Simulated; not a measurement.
# La2IClO2: complex band structure, part 2 of 4

Wanted: the relaxed cell of La2IClO2, its band edges and its decay constants. It is built by putting I for Br in the La2BrClO2 structure of space group P4mm, with the volume rescaled by atomic radii. The parent structure comes from the Materials Project.

PBE DFT, plane waves, PAW files (the session's first sound run).

So far. Step 2 (Cell and atoms at rest): The largest force component on a free atom ends at 0.0062 eV/Å.

The structure was built from a prototype and need not be the compound's stable phase.

**3. Band edges**

The energy window and the wavevectors of the next steps follow from the band edges, so these are searched first, off the mesh as well.

input.yaml reads:

```yaml
crystal:
  lattice:
    - [4.1130849647, 0.0, 0.0]
    - [0.0, 4.1130849647, 0.0]
    - [0.0, 0.0, 8.695361115]
  atoms:
    - { symbol: La, position: [0.0, 0.0, 0.127702353] }
    - { symbol: La, position: [0.5, 0.5, 0.8478486482] }
    - { symbol: I, position: [0.5, 0.5, 0.3527505479] }
    - { symbol: Cl, position: [0.0, 0.0, 0.6908608981] }
    - { symbol: O, position: [0.5, 0.0, 0.9904187764] }
    - { symbol: O, position: [0.0, 0.5, 0.9904187764] }
kpoints:
  mp_grid: { grid: [6, 6, 4] }
  band_path: { path: [VBM, CBM], npoints: 30 }
scf:
  occupations: { method: fixed }
hamiltonian:
  xc: pbe
output:
  eigenvalues: true
  write_potential: true
  write_density: true
  volumetric_format: npy
  elf: true
```

The run is started by

```
$ dft run input.yaml --threads 2 --pin off --max-ram 4096MiB --backend cpu --events-out ev --progress --plain --runs-dir out
```

Numbers of over 12 decimals in the logs are rounded to 6 here.

Log:

```text
[...]
Crystal: 6 atoms, lattice volume = 147.103 Å³
Basis set: ecut = 420 eV, 2869 PW (Γ)
Bands: 35, of which v1, the nominal top of the filled ones, is band 29 counted from 1 (28 counted from 0)
Symmetry: 8 space group operations
[...]
k-points: 30 of 144 (time reversal used)
[...]
SCF iter   1: F=—  HF=-22240.246517 eV  |F-HF|=—  |Δ(HF+E_count)|=         —  Δρ=1.95e-3  dr2=4.34e-3  ethr=1.77e-3  ⟨swp⟩=5.7  Hψ=4010  notcnv=0  defer=55
[...]
SCF iter   8: F=-22240.247305 eV  HF=-22240.247305 eV  |F-HF|=1.23e-9  |Δ(HF+E_count)|=   3.29e-8  Δρ=1.34e-6  dr2=4.68e-9  ethr=1.72e-10  ⟨swp⟩=14.9  Hψ=4894  notcnv=0
SCF 1 converged in 8 iterations: F = -22240.247305 eV  dr2 = 4.68e-9
[...]
NSCF: frozen V_eff on 40 k-points
[...]
SCF converged after 8 iterations
Free energy (F): -22240.247305 eV
[...]
Internal energy: -22240.247305 eV  (E = F + TS)
E sigma→0 (E₀):  -22240.247305 eV
Fermi energy:    6.964520 eV
[...]
--- Band table (eV; the first three rows and the last of 30) ---
  k-point 0: bands = [... 25 lower, 5.7906, 6.5435, 6.9645, 6.9645, 10.3504, 10.7797, 10.9079, 11.0132, ... 2 higher]
  k-point 1: bands = [... 25 lower, 5.8306, 6.3090, 6.9381, 6.9381, 10.3760, 10.7622, 10.9080, 10.9987, ... 2 higher]
  k-point 2: bands = [... 25 lower, 5.8704, 5.9035, 6.9103, 6.9103, 10.4046, 10.7418, 10.9080, 10.9944, ... 2 higher]
  k-point 29: bands = [... 25 lower, 5.7061, 5.7433, 5.7433, 6.2639, 10.9488, 10.9774, 10.9774, 11.0347, ... 2 higher]
```

It took 7.7 s on 2 threads of AMD EPYC 9R45, shared host; peak memory 0.54 GiB; 15 s of CPU time.

Numbers from this step:

```
free energy         : -22240.2473 eV
Fermi energy        : 6.965 eV
gap on the k-mesh   : 3.386 eV
gap on path         : 3.386 eV, by band count; negative where bands overlap
direct gap on path  : 3.386 eV
edge places on path : 0, 0 1/A along the path
```

Levels at VBM (eV): -3.35, -2.81, -2.66, -2.66, -2.17, -2.00, -2.00, -1.17, -1.17, -0.42, 0.00, 0.00, 3.39, 3.82, 3.94, 4.05, 4.08, 4.11.

ELF in the ac plane at fractional y = 0.000, with atoms of La and Cl and O within 0.2 Å of it. It is the smooth field of the valence electrons, not physical close to the nuclei.

Values, 24 rows by 14 columns, each cell a mean:
```
0.18 0.12 0.09 0.27 0.72 0.81 0.62 0.49 0.73 0.81 0.57 0.19 0.08 0.14
0.02 0.02 0.06 0.23 0.60 0.76 0.80 0.80 0.80 0.74 0.46 0.16 0.03 0.02
0.13 0.10 0.06 0.08 0.27 0.48 0.63 0.66 0.59 0.43 0.17 0.07 0.07 0.11
0.55 0.49 0.29 0.14 0.08 0.12 0.23 0.26 0.19 0.11 0.08 0.17 0.38 0.51
0.83 0.81 0.71 0.50 0.19 0.07 0.04 0.05 0.05 0.08 0.30 0.57 0.76 0.81
0.82 0.85 0.85 0.79 0.51 0.20 0.04 0.02 0.07 0.27 0.65 0.81 0.86 0.84
0.44 0.67 0.85 0.85 0.69 0.37 0.06 0.03 0.14 0.47 0.78 0.86 0.81 0.60
0.38 0.64 0.85 0.85 0.71 0.41 0.07 0.02 0.16 0.51 0.79 0.86 0.81 0.56
0.79 0.84 0.87 0.82 0.63 0.33 0.05 0.02 0.12 0.42 0.73 0.84 0.87 0.83
0.88 0.87 0.82 0.71 0.42 0.16 0.02 0.01 0.05 0.22 0.56 0.74 0.85 0.88
0.77 0.74 0.60 0.39 0.13 0.04 0.01 0.01 0.01 0.05 0.22 0.45 0.67 0.75
0.40 0.33 0.17 0.07 0.02 0.01 0.01 0.01 0.01 0.01 0.03 0.09 0.23 0.35
0.04 0.03 0.02 0.01 0.01 0.02 0.02 0.02 0.02 0.02 0.01 0.01 0.02 0.03
0.01 0.01 0.01 0.02 0.03 0.03 0.04 0.04 0.04 0.03 0.02 0.02 0.01 0.01
0.01 0.01 0.02 0.03 0.04 0.05 0.06 0.06 0.06 0.05 0.04 0.02 0.01 0.01
0.02 0.01 0.02 0.03 0.05 0.06 0.08 0.08 0.07 0.06 0.04 0.03 0.02 0.01
0.16 0.13 0.06 0.04 0.04 0.06 0.08 0.08 0.07 0.06 0.04 0.04 0.09 0.14
0.65 0.60 0.39 0.17 0.05 0.04 0.06 0.06 0.05 0.04 0.07 0.22 0.49 0.62
0.81 0.83 0.79 0.57 0.15 0.04 0.03 0.04 0.03 0.05 0.30 0.65 0.83 0.83
0.38 0.60 0.83 0.77 0.31 0.07 0.05 0.05 0.04 0.09 0.52 0.81 0.78 0.52
0.03 0.27 0.78 0.79 0.32 0.12 0.23 0.29 0.17 0.12 0.53 0.81 0.63 0.16
0.27 0.49 0.80 0.68 0.25 0.34 0.63 0.69 0.53 0.28 0.38 0.74 0.72 0.41
0.81 0.82 0.72 0.40 0.36 0.69 0.80 0.79 0.79 0.61 0.28 0.50 0.80 0.82
0.78 0.67 0.33 0.21 0.62 0.81 0.60 0.45 0.72 0.80 0.43 0.20 0.47 0.71
```
Columns run along a (4.1 Å), rows up along c (8.7 Å). Atoms in or near the plane, at fractional coordinates: La at (0.00, 0.13), Cl at (0.00, 0.69), O at (0.50, 0.99).

Valence density in the ac plane at fractional y = 0.000, with atoms of La and Cl and O within 0.2 Å of it. It is the smooth field of the valence electrons, not physical close to the nuclei.

Values in e/Å³, 24 rows by 14 columns, each cell a mean:
```
0.1 0.1 0.1 0.2 0.7 2.1 5.4 6.4 4.1 1.6 0.4 0.2 0.1 0.1
0.0 0.1 0.1 0.1 0.4 0.9 2.0 2.4 1.5 0.7 0.2 0.1 0.1 0.0
0.1 0.1 0.1 0.1 0.1 0.3 0.5 0.5 0.4 0.2 0.1 0.1 0.1 0.1
0.2 0.2 0.1 0.1 0.1 0.1 0.1 0.1 0.1 0.1 0.1 0.1 0.1 0.2
0.7 0.6 0.3 0.2 0.1 0.1 0.1 0.1 0.1 0.1 0.1 0.2 0.4 0.6
1.6 1.4 0.8 0.4 0.2 0.1 0.0 0.0 0.0 0.1 0.2 0.5 1.1 1.5
0.8 1.5 1.4 0.7 0.2 0.1 0.0 0.0 0.1 0.1 0.4 0.9 1.6 1.3
0.4 1.4 1.5 0.7 0.2 0.1 0.0 0.0 0.0 0.1 0.4 0.9 1.7 1.1
1.6 1.6 1.0 0.5 0.2 0.1 0.0 0.0 0.0 0.1 0.2 0.6 1.3 1.6
0.9 0.8 0.4 0.2 0.1 0.0 0.0 0.0 0.0 0.0 0.1 0.3 0.6 0.8
0.3 0.2 0.1 0.1 0.0 0.0 0.0 0.0 0.0 0.0 0.0 0.1 0.2 0.2
0.1 0.1 0.0 0.0 0.0 0.0 0.0 0.0 0.0 0.0 0.0 0.0 0.0 0.1
0.0 0.0 0.0 0.0 0.0 0.0 0.0 0.0 0.0 0.0 0.0 0.0 0.0 0.0
0.0 0.0 0.0 0.0 0.0 0.0 0.0 0.0 0.0 0.0 0.0 0.0 0.0 0.0
0.0 0.0 0.0 0.0 0.0 0.0 0.1 0.1 0.0 0.0 0.0 0.0 0.0 0.0
0.0 0.0 0.0 0.0 0.0 0.0 0.1 0.1 0.1 0.0 0.0 0.0 0.0 0.0
0.1 0.1 0.1 0.1 0.0 0.0 0.1 0.1 0.1 0.0 0.0 0.1 0.1 0.1
0.4 0.4 0.2 0.1 0.1 0.1 0.0 0.0 0.0 0.1 0.1 0.1 0.3 0.4
1.4 1.2 0.8 0.4 0.1 0.1 0.0 0.0 0.0 0.1 0.2 0.5 1.0 1.3
1.6 1.6 1.4 0.8 0.2 0.1 0.1 0.1 0.1 0.1 0.4 0.9 1.6 1.6
1.4 1.5 1.6 1.0 0.3 0.2 0.1 0.1 0.1 0.2 0.5 1.2 1.6 1.5
1.6 1.6 1.5 0.9 0.4 0.4 0.5 0.6 0.5 0.4 0.5 1.0 1.6 1.6
1.6 1.5 1.0 0.6 0.5 1.0 2.3 2.7 1.8 0.9 0.5 0.7 1.2 1.5
0.7 0.6 0.4 0.3 0.8 2.2 5.6 6.6 4.3 1.7 0.5 0.3 0.5 0.6
```
Columns run along a (4.1 Å), rows up along c (8.7 Å). Atoms in or near the plane, at fractional coordinates: La at (0.00, 0.13), Cl at (0.00, 0.69), O at (0.50, 0.99).

Electrostatic potential energy in the ac plane at fractional y = 0.000, with atoms of La and Cl and O within 0.2 Å of it. With pseudopotentials it is smooth inside the atoms' cores, unlike the true potential.

Ten even steps from '_' (-39 eV) to '@' (13 eV), each cell a mean:
```
%%%%%%@@%%==____..**@@@@%%%%
@@@@@@@@@@%%++==**%%@@@@@@@@
@@@@@@@@@@@@@@@@@@@@@@@@@@@@
@@@@@@@@@@@@@@@@@@@@@@@@@@@@
##%%@@@@@@@@@@@@@@@@@@@@%%%%
::--##%%@@@@@@@@@@@@@@%%++--
____--##@@@@@@@@@@@@@@##..__
____--##@@@@@@@@@@@@@@**..__
..::**%%@@@@@@@@@@@@@@%%==..
**##%%@@@@@@@@@@@@@@@@@@%%##
@@@@@@@@@@@@@@@@@@@@@@@@@@@@
@@@@@@@@@@@@@@@@@@@@@@@@@@@@
@@@@@@@@@@@@@@@@@@@@@@@@@@@@
@@@@@@@@@@@@@@@@@@@@@@@@@@@@
@@@@@@@@@@@@@@@@@@@@@@@@@@@@
@@@@@@@@@@@@@@@@@@@@@@@@@@@@
%%%%%%@@@@@@@@@@@@@@@@@@%%%%
**####%%@@@@@@@@@@@@%%%%##**
..::++##%%@@@@@@@@%%%%**==::
..__..++##%%@@@@@@%%##==____
**::__--##%%@@@@@@%%**::__--
--....==##%%@@%%@@%%**--__..
__..==**%%##==--++%%##**::..
++**##%%%%==____..++%%%%**++
```
Columns run along a (4.1 Å; values clipped at the 3rd and 97th percentile), rows up along c (8.7 Å). Atoms in or near the plane, at fractional coordinates: La at (0.00, 0.13), Cl at (0.00, 0.69), O at (0.50, 0.99).

The searched edges give 3.39 eV, as on the mesh.

**4. Complex bands, plane (001), k-mesh 6×6×4**

This step: PBE DFT, plane waves, PAW files; complex bands by layer matching along the plane's normal.

The same crystal is laid in a cell whose first two vectors span the (001) plane (indices of the standard conventional cell, whose axes can be ordered otherwise than in the bulk input). At fixed energy and wavevector in the plane the solver finds all kz, real and complex. A few wavevectors are listed, (0, 0) and (0.5, 0) in units of the plane's reciprocal vectors; the slowest state needn't be among them.

Edit input.yaml of step 3 so:

```diff
@@ -2,4 +2,4 @@
   lattice:
-    - [4.1130849647, 0.0, 0.0]
-    - [0.0, 4.1130849647, 0.0]
+    - [4.113084965, 0.0, 0.0]
+    - [0.0, 4.113084965, 0.0]
     - [0.0, 0.0, 8.695361115]
@@ -14,3 +14,2 @@
   mp_grid: { grid: [6, 6, 4] }
-  band_path: { path: [VBM, CBM], npoints: 30 }
 scf:
@@ -21,5 +20,6 @@
   eigenvalues: true
-  write_potential: true
-  write_density: true
-  volumetric_format: npy
-  elf: true
+  transmission:
+    leads: [[0, 0]]
+    kpoints: [[0.0, 0.0], [0.5, 0.0]]
+    e_range: [-1.0, 4.39]
+    de: 0.13
```

Log:

```text
[...]
Crystal: 6 atoms, lattice volume = 147.103 Å³
Basis set: ecut = 420 eV, 2869 PW (Γ)
Bands: 35, of which v1, the nominal top of the filled ones, is band 29 counted from 1 (28 counted from 0)
Symmetry: 8 space group operations
[...]
k-points: 30 of 144 (time reversal used)
[...]
SCF iter   1: F=—  HF=-22240.246517 eV  |F-HF|=—  |Δ(HF+E_count)|=         —  Δρ=1.95e-3  dr2=4.34e-3  ethr=1.77e-3  ⟨swp⟩=5.7  Hψ=4010  notcnv=0  defer=55
[...]
SCF iter   8: F=-22240.247305 eV  HF=-22240.247305 eV  |F-HF|=1.20e-9  |Δ(HF+E_count)|=   3.30e-8  Δρ=1.35e-6  dr2=4.71e-9  ethr=1.72e-10  ⟨swp⟩=14.9  Hψ=4871  notcnv=0
SCF 1 converged in 8 iterations: F = -22240.247305 eV  dr2 = 4.71e-9
[...]
transmission: 11 of 22 steps passed
transmission: 22 of 22 steps passed
SCF converged after 8 iterations
Free energy (F): -22240.247305 eV
[...]
Internal energy: -22240.247305 eV  (E = F + TS)
E sigma→0 (E₀):  -22240.247305 eV
Fermi energy:    6.964520 eV
[...]
--- Band table (eV; the first three rows and the last of 30) ---
  k-point 0: bands = [... 25 lower, 5.7906, 6.5435, 6.9645, 6.9645, 10.3504, 10.7797, 10.9079, 11.0132, ... 2 higher]
  k-point 1: bands = [... 25 lower, 5.8306, 6.3090, 6.9381, 6.9381, 10.3760, 10.7622, 10.9080, 10.9987, ... 2 higher]
  k-point 2: bands = [... 25 lower, 5.8704, 5.9035, 6.9103, 6.9103, 10.4046, 10.7418, 10.9080, 10.9944, ... 2 higher]
  k-point 29: bands = [... 25 lower, 5.7061, 5.7433, 5.7433, 6.2639, 10.9488, 10.9774, 10.9774, 11.0347, ... 2 higher]
--- Transmission ---
  basis      : 145 plane waves across, 11 finite elements along
  points     : 2, as listed
  energies   : 42 from -1.000000 to 4.330000 eV about the Fermi level, 0.130000 eV apart; the leads are filled to 1.692922 eV, and channels, transmission and decay are at 1.730000 eV
  crystal 0  : Cl1La2O2I1, at the sites [0, 0], period 8.6954 Å: whole cells are its period
    offset         : up to 0.0000 Å between an atom of the period and one for which it stands
    channels       : 0.000000e0 a spin
    conductance    : none, the energies end too early or step too widely for 300 K: set another output.transmission.e_range or a lower de, or, where they end at an eighth of basis.ecutwfc, a higher one
    slowest decay  : 0.3538 /Å at (0.0000, 0.0000)
```

Run time: 6 s. Hardware: 2 threads; peak memory 0.67 GiB; 12 s of CPU time.

This step gave:

| Quantity | Value |
| --- | --- |
| level to which the leads are filled | 1.693 eV from the Fermi level |
| decay constant at the filling level, zone centre | 0.3538 Å⁻¹ |
| decay constant at the filling level, slowest listed point | 0.3538 Å⁻¹ |

K parallel (0, 0); values up to 1.5 1/Å, a degenerate pair printed once or twice; energies at which all values exceed this have no row. Table of Im kz of the slowest decaying states by energy, zero at the highest filled level on the SCF mesh:

```
energy (eV)  decay 1 (Å⁻¹)  decay 2 (Å⁻¹)  decay 3 (Å⁻¹)  decay 4 (Å⁻¹)
      -1.00          0.214          0.930           1.08           1.10
      -0.74          0.321          0.921           1.07           1.09
      -0.61          0.336          0.916           1.01           1.09
      -0.35         0.0941          0.322          0.904          0.953
      -0.09          0.164          0.194          0.889          0.908
       0.04          0.185          0.224          0.881          0.888
       0.30          0.268          0.394          0.851          0.863
       0.43          0.284          0.441          0.834          0.853
       0.69          0.311          0.506          0.801          0.832
       0.95          0.329          0.550          0.769          0.809
       1.08          0.336          0.568          0.754          0.797
       1.34          0.347          0.596          0.723          0.770
       1.60          0.352          0.616          0.693          0.739
       1.73          0.354          0.624          0.678          0.723
       1.99          0.354          0.637          0.647          0.687
       2.25          0.350          0.616          0.644          0.646
       2.38          0.346          0.600          0.622          0.646
       2.64          0.337          0.567          0.568          0.646
       2.90          0.323          0.495          0.533          0.641
       3.03          0.315          0.446          0.515          0.636
       3.29          0.276          0.293          0.477          0.619
       3.42          0.279          0.457          0.607          0.886
       3.68          0.230          0.242          0.414          0.565
       3.94          0.177          0.377          0.391          0.473
       4.07         0.0444          0.267          0.323          0.519
       4.33         0.0417          0.194          0.238          0.409
```

K parallel (0.5, 0); values up to 1.5 1/Å, a degenerate pair printed once or twice; energies at which all values exceed this have no row. Table of Im kz of the slowest decaying states by energy, zero at the highest filled level on the SCF mesh:

```
energy (eV)  decay 1 (Å⁻¹)  decay 2 (Å⁻¹)  decay 3 (Å⁻¹)  decay 4 (Å⁻¹)
      -1.00          0.217          0.264          0.625          0.670
      -0.74          0.204          0.355          0.591          0.710
      -0.61          0.306          0.383          0.567          0.726
      -0.35          0.413          0.425          0.489          0.749
      -0.09         0.0896          0.457          0.488          0.765
       0.04          0.390          0.470          0.523          0.772
       0.30          0.493          0.517          0.602          0.761
       0.43          0.503          0.547          0.686          0.785
       0.69          0.521          0.586          0.691          0.789
       0.95          0.536          0.610          0.693          0.791
       1.08          0.544          0.618          0.692          0.790
       1.34          0.558          0.629          0.690          0.783
       1.60          0.574          0.635          0.685          0.752
       1.73          0.584          0.637          0.682          0.734
       1.99          0.591          0.617          0.636          0.678
       2.25          0.547          0.632          0.634          0.765
       2.38          0.528          0.626          0.629          0.759
       2.64          0.493          0.609          0.620          0.747
       2.90          0.458          0.588          0.607          0.731
       3.03          0.439          0.575          0.599          0.723
       3.29          0.399          0.547          0.578          0.703
       3.42          0.376          0.530          0.565          0.691
       3.68          0.309          0.486          0.525          0.664
       3.94          0.171          0.433          0.632          0.700
       4.07          0.208          0.269          0.285          0.483
       4.33          0.255          0.409          0.479          0.524
```

At the listed wavevectors the last open channel is at -0.48 eV and the next at +3.42 eV on the grid, wider than the gap, since narrow bands can fall between grid energies. At +1.73 eV, the grid energy nearest the filling level (the middle of the gap on the SCF mesh), the slowest state at the listed wavevectors decays with κ = 0.354 Å⁻¹, its amplitude falling by e over 2.8 Å. Through 1 nm of this crystal that state's transmission falls by exp(−2 × 0.354 Å⁻¹ × 10 Å) = 8.5e-4.

[end of part 2 of 4]

[Logs are printed without paths, hosts, clocks, repeated set-up lines and the standing remarks that a program may print on its own settings, such as how far it seeks lower states.]

[Hosts, paths, dates, database ids (printed as entryN), source tags and the programs' standing remarks are cut or masked in the printed files.]
